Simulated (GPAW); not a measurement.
# Cutoff, mesh and smearing for O/Mg(0001), part 2 of 3

Aim: the settings at which the work function of O/Mg(0001) stops moving.

GPAW 26.7.0; GPAW, PAW setups; slab in vacuum.

So far, upper work function (eV): step 2 (relaxing the atoms) 3.47; step 3 (the slab's potential) 3.47.

**6. Cutoff 700: ecut = 700**

The cutoff limits how sharply the smooth valence waves can vary, which tells mostly near the atoms.

run.py reads:

```python
import json
import numpy as np
from ase import Atoms
from gpaw import GPAW, PW

slab = Atoms(
    ['Mg', 'Mg', 'Mg', 'Mg', 'O'],
    positions=[
        [3.21000, 1.85329, 7.00000],
        [0.00000, 0.00000, 9.60652],
        [3.21000, 1.85329, 12.15579],
        [-0.00000, -0.00000, 15.41341],
        [1.60500, 0.92665, 15.44223]],
    cell=[[3.21, 0.0, 0.0], [1.605, 2.77994, 0.0], [0.0, 0.0, 22.87367]],
    pbc=[True, True, False])

slab.calc = GPAW(mode=PW(700), xc='PBE', kpts={'size': (11, 11, 1), 'gamma': True},
                 occupations={'name': 'fermi-dirac', 'width': 0.1}, nbands='140%',
                 convergence={'density': 1e-05}, maxiter=200,
                 poissonsolver={'dipolelayer': 'xy'},
                 symmetry={'tolerance': 1e-3}, txt='slab.txt')
result = {}
energy = slab.get_potential_energy()
fermi = slab.calc.get_fermi_level()
v = slab.calc.get_electrostatic_potential().mean((0, 1)) - fermi
n = slab.calc.get_pseudo_density().mean((0, 1))
L = slab.cell[2, 2]
z = np.arange(len(v)) * L / len(v)
low, high = slab.positions[:, 2].min(), slab.positions[:, 2].max()
below, above = np.interp([low - 4.8, high + 4.8], z, v)
slopes = [np.interp(x, z, np.gradient(v, z)) for x in (low - 4.8, high + 4.8)]
eps = np.array([[slab.calc.get_eigenvalues(k, s) for k in range(len(slab.calc.get_ibz_k_points()))]
                for s in range(slab.calc.get_number_of_spins())]) - fermi
top, bottom = eps[eps < 0].max(), eps[eps > 0].min()
dipole = slab.get_dipole_moment()[2]
print(f'energy {energy:.4f} eV, Fermi level {fermi:.4f} eV, dipole {dipole:.5f} e A')
print(f'potential 4.8 A off the faces, from the Fermi level: lower {below:.4f} eV, upper {above:.4f} eV')
print(f'slope of the potential there: lower {slopes[0]:.5f}, upper {slopes[1]:.5f} eV/A')
print(f'nearest levels on the mesh: {top:.4f} and {bottom:.4f} eV')
print('magnetic moment', round(slab.get_magnetic_moment(), 3))
result.update(energy=energy, fermi=fermi, dipole=dipole, below=below, above=above, slopes=slopes, edges=[top, bottom],
              z=z.tolist(), v=v.tolist(), n=n.tolist(), positions=slab.positions.tolist(),
              forces=slab.get_forces(apply_constraint=False).tolist(), moments=slab.get_magnetic_moments().tolist())
json.dump(result, open('result.json', 'w'))
```

Launch:

```sh
$ OMP_NUM_THREADS=1 OPENBLAS_NUM_THREADS=1 python run.py
```

The log of the run:

```text
energy -15.5213 eV, Fermi level -0.2030 eV, dipole 0.01549 e A
potential 4.8 A off the faces, from the Fermi level: lower 3.7723 eV, upper 3.4547 eV
slope of the potential there: lower -0.00204, upper 0.00036 eV/A
nearest levels on the mesh: -0.0570 and 0.0556 eV
magnetic moment 0.0
```

Run time: 65 s. Hardware: 1 thread of Intel Xeon 6975P-C (Granite Rapids), shared host; peak memory 0.33 GiB.

This step gave:

| Item | Value |
| --- | --- |
| dipole along the normal | 0.01549 e·Å |
| levels nearest the Fermi level on the mesh | -0.05698, 0.05561 eV from the Fermi level |
| upper work function | 3.455 eV |
| lower work function | 3.772 eV |

Electrostatic potential energy of an electron (without an applied field's), less the Fermi level, planar mean against z:

```
z (Å)  electrostatic potential energy of an electron (without an applied field's), less the Fermi level, planar mean (eV)
  0.0                                                                                                                3.61
  0.5                                                                                                                3.77
  1.0                                                                                                                3.77
  1.5                                                                                                                3.77
  2.0                                                                                                                3.77
  2.5                                                                                                                3.77
  3.0                                                                                                                3.77
  3.5                                                                                                                3.76
  4.0                                                                                                                3.72
  4.5                                                                                                                3.62
  5.0                                                                                                                3.33
  5.5                                                                                                                2.49
  6.0                                                                                                               0.331
  6.5                                                                                                               -4.55
  7.0                                                                                                               -9.87
  7.5                                                                                                               -4.36
  8.0                                                                                                               0.278
  8.5                                                                                                               0.722
  9.0                                                                                                               -2.94
  9.5                                                                                                               -9.36
 10.0                                                                                                               -5.83
 10.5                                                                                                              -0.374
 11.0                                                                                                               0.721
 11.5                                                                                                               -2.42
 12.0                                                                                                               -9.06
 12.5                                                                                                               -6.77
 13.0                                                                                                              -0.845
 13.5                                                                                                                1.84
 14.0                                                                                                                2.42
 14.5                                                                                                               0.894
 15.0                                                                                                               -6.43
 15.5                                                                                                               -17.6
 16.0                                                                                                               -2.99
 16.5                                                                                                                1.92
 17.0                                                                                                                3.06
 17.5                                                                                                                3.35
 18.0                                                                                                                3.42
 18.5                                                                                                                3.45
 19.0                                                                                                                3.45
 19.5                                                                                                                3.45
 20.0                                                                                                                3.45
 20.5                                                                                                                3.45
 21.0                                                                                                                3.45
 21.5                                                                                                                3.45
 22.0                                                                                                                3.45
 22.5                                                                                                                3.47
```

Pseudo valence density, planar mean against z:

z (Å), pseudo valence density, planar mean (e/Å³) and a bar:
```
      3.0       0.00 
      3.5       0.00 
      4.0       0.00 
      4.5       0.00 
      5.0       0.01 
      5.5       0.03 
      6.0       0.06 #
      6.5       0.28 ####
      7.0       1.51 #####################
      7.5       0.28 ####
      8.0       0.09 #
      8.5       0.09 #
      9.0       0.17 ##
      9.5       1.38 ###################
     10.0       0.50 #######
     10.5       0.10 #
     11.0       0.09 #
     11.5       0.15 ##
     12.0       1.23 #################
     12.5       0.64 #########
     13.0       0.08 #
     13.5       0.04 #
     14.0       0.04 #
     14.5       0.11 ##
     15.0       0.80 ###########
     15.5       2.18 ##############################
     16.0       0.40 ######
     16.5       0.07 #
     17.0       0.02 
     17.5       0.00 
     18.0       0.00 
     18.5       0.00 
     19.0       0.00
```

Force by atom:

```
atom  x (eV/Å)  y (eV/Å)  z (eV/Å)    size
 Mg1    0.0000    0.0000   -0.0125  0.0125
 Mg2    0.0000    0.0000   -0.0609  0.0609
 Mg3    0.0000    0.0000    0.0474  0.0474
 Mg4    0.0000    0.0000   -0.0294  0.0294
  O5    0.0000    0.0000    0.0589  0.0589
```

The upper face's work function is 3.455 eV, against 3.466 eV in the first plane-wave PBE run at this geometry.

**7. K mesh 4×4**

The mesh in the plane samples the bands: a metal's Fermi level needs it dense, and band edges must lie on it.

Changes to run.py since step 6:

```diff
@@ -16,3 +16,3 @@
 
-slab.calc = GPAW(mode=PW(700), xc='PBE', kpts={'size': (11, 11, 1), 'gamma': True},
+slab.calc = GPAW(mode=PW(500), xc='PBE', kpts={'size': (4, 4, 1), 'gamma': True},
                  occupations={'name': 'fermi-dirac', 'width': 0.1}, nbands='140%',
```

The log of the run:

```text
energy -15.1754 eV, Fermi level 0.1005 eV, dipole 0.01609 e A
potential 4.8 A off the faces, from the Fermi level: lower 3.4128 eV, upper 3.0980 eV
slope of the potential there: lower -0.00092, upper 0.00142 eV/A
nearest levels on the mesh: -0.2140 and 0.1298 eV
magnetic moment 0.0
```

The job ended after 18 s (1 thread; peak memory 0.21 GiB).

The run finished with changed settings (kpts = [4, 4]); it serves as a test.

The two runs compared:

```
                     quantity  this run  sound run  difference
dipole along the normal (e·Å)  0.016090   0.015554      5.4e-4
     upper work function (eV)    3.0980     3.4661      -0.368
     lower work function (eV)    3.4128     3.7699      -0.357
```

The two runs differ clearly in the upper work function: 3.10 eV against 3.47 eV.

**8. K mesh 7×7**

The mesh in the plane samples the bands: a metal's Fermi level needs it dense, and band edges must lie on it.

Changes to run.py since step 7:

```diff
@@ -16,3 +16,3 @@
 
-slab.calc = GPAW(mode=PW(500), xc='PBE', kpts={'size': (4, 4, 1), 'gamma': True},
+slab.calc = GPAW(mode=PW(500), xc='PBE', kpts={'size': (7, 7, 1), 'gamma': True},
                  occupations={'name': 'fermi-dirac', 'width': 0.1}, nbands='140%',
```

The log of the run:

```text
energy -15.0862 eV, Fermi level -0.2602 eV, dipole 0.01516 e A
potential 4.8 A off the faces, from the Fermi level: lower 3.8286 eV, upper 3.5327 eV
slope of the potential there: lower -0.00090, upper 0.00140 eV/A
nearest levels on the mesh: -0.2741 and 0.2717 eV
magnetic moment 0.0
```

Run time: 30 s. Hardware: 1 thread; peak memory 0.22 GiB.

The run finished with changed settings (kpts = [7, 7]); it serves as a test.

The two runs compared:

```
                     quantity  this run  sound run  difference
dipole along the normal (e·Å)  0.015160   0.015554     -3.9e-4
     upper work function (eV)    3.5327     3.4661      0.0666
     lower work function (eV)    3.8286     3.7699      0.0587
```

The two runs differ clearly in the upper work function: 3.53 eV against 3.47 eV.

**9. K mesh 16×16: kpts = [16, 16]**

The mesh in the plane samples the bands: a metal's Fermi level needs it dense, and band edges must lie on it.

Changes to run.py since step 8:

```diff
@@ -16,3 +16,3 @@
 
-slab.calc = GPAW(mode=PW(500), xc='PBE', kpts={'size': (7, 7, 1), 'gamma': True},
+slab.calc = GPAW(mode=PW(500), xc='PBE', kpts={'size': (16, 16, 1), 'gamma': True},
                  occupations={'name': 'fermi-dirac', 'width': 0.1}, nbands='140%',
```

The log of the run:

```text
energy -15.0721 eV, Fermi level -0.1682 eV, dipole 0.01568 e A
potential 4.8 A off the faces, from the Fermi level: lower 3.7545 eV, upper 3.4482 eV
slope of the potential there: lower -0.00103, upper 0.00141 eV/A
nearest levels on the mesh: -0.1231 and 0.0711 eV
magnetic moment 0.0
```

The job ended after 98 s (1 thread; peak memory 0.3 GiB).

Numbers from this step:

```
dipole along the normal                    : 0.01568 e·Å
levels nearest the Fermi level on the mesh : -0.1231, 0.07109 eV from the Fermi level
upper work function                        : 3.448 eV
lower work function                        : 3.755 eV
```

Electrostatic potential energy of an electron (without an applied field's), less the Fermi level, planar mean against z:

```
z (Å)  electrostatic potential energy of an electron (without an applied field's), less the Fermi level, planar mean (eV)
  0.0                                                                                                                3.60
  0.5                                                                                                                3.75
  1.0                                                                                                                3.75
  1.5                                                                                                                3.75
  2.0                                                                                                                3.75
  2.5                                                                                                                3.75
  3.0                                                                                                                3.75
  3.5                                                                                                                3.74
  4.0                                                                                                                3.71
  4.5                                                                                                                3.61
  5.0                                                                                                                3.31
  5.5                                                                                                                2.46
  6.0                                                                                                               0.307
  6.5                                                                                                               -4.59
  7.0                                                                                                               -9.90
  7.5                                                                                                               -4.43
  8.0                                                                                                               0.200
  8.5                                                                                                               0.624
  9.0                                                                                                               -3.06
  9.5                                                                                                               -9.46
 10.0                                                                                                               -5.94
 10.5                                                                                                              -0.473
 11.0                                                                                                               0.624
 11.5                                                                                                               -2.51
 12.0                                                                                                               -9.13
 12.5                                                                                                               -6.82
 13.0                                                                                                              -0.893
 13.5                                                                                                                1.81
 14.0                                                                                                                2.40
 14.5                                                                                                               0.877
 15.0                                                                                                               -6.48
 15.5                                                                                                               -17.5
 16.0                                                                                                               -3.02
 16.5                                                                                                                1.90
 17.0                                                                                                                3.04
 17.5                                                                                                                3.34
 18.0                                                                                                                3.42
 18.5                                                                                                                3.44
 19.0                                                                                                                3.44
 19.5                                                                                                                3.45
 20.0                                                                                                                3.45
 20.5                                                                                                                3.45
 21.0                                                                                                                3.45
 21.5                                                                                                                3.45
 22.0                                                                                                                3.45
 22.5                                                                                                                3.46
```

The upper face's work function is 3.448 eV, against 3.466 eV in the first plane-wave PBE run at this geometry.

**10. Scheme Fermi-Dirac, smearing 0.01**

Smearing changes the occupations near the Fermi level, and with them the level itself. Smearing helps the SCF of a metal converge, but it blurs occupations at band edges near the Fermi level.

Changes to run.py since step 9:

```diff
@@ -16,4 +16,4 @@
 
-slab.calc = GPAW(mode=PW(500), xc='PBE', kpts={'size': (16, 16, 1), 'gamma': True},
-                 occupations={'name': 'fermi-dirac', 'width': 0.1}, nbands='140%',
+slab.calc = GPAW(mode=PW(500), xc='PBE', kpts={'size': (11, 11, 1), 'gamma': True},
+                 occupations={'name': 'fermi-dirac', 'width': 0.01}, nbands='140%',
                  convergence={'density': 1e-05}, maxiter=200,
```

The log of the run:

```text
energy -15.0703 eV, Fermi level -0.2985 eV, dipole 0.01547 e A
potential 4.8 A off the faces, from the Fermi level: lower 3.8873 eV, upper 3.5851 eV
slope of the potential there: lower -0.00107, upper 0.00142 eV/A
nearest levels on the mesh: -0.0273 and 0.0006 eV
magnetic moment 0.0
```

It took 58 s on 1 thread; peak memory 0.25 GiB.

Numbers from this step:

- dipole along the normal: 0.01547 e·Å
- levels nearest the Fermi level on the mesh: -0.02729, 5.98e-4 eV from the Fermi level
- upper work function: 3.585 eV
- lower work function: 3.887 eV

The upper face's work function is 3.585 eV, against 3.466 eV in the first plane-wave PBE run at this geometry.

(Part 2 of 3 ends here.)

[Logs are printed without paths, hosts, clocks, repeated set-up lines and the standing remarks that a program may print on its own settings, such as how far it seeks lower states.]

[Hosts, paths, dates, database ids (printed as entryN), source tags and the programs' standing remarks are cut or masked in the printed files.]
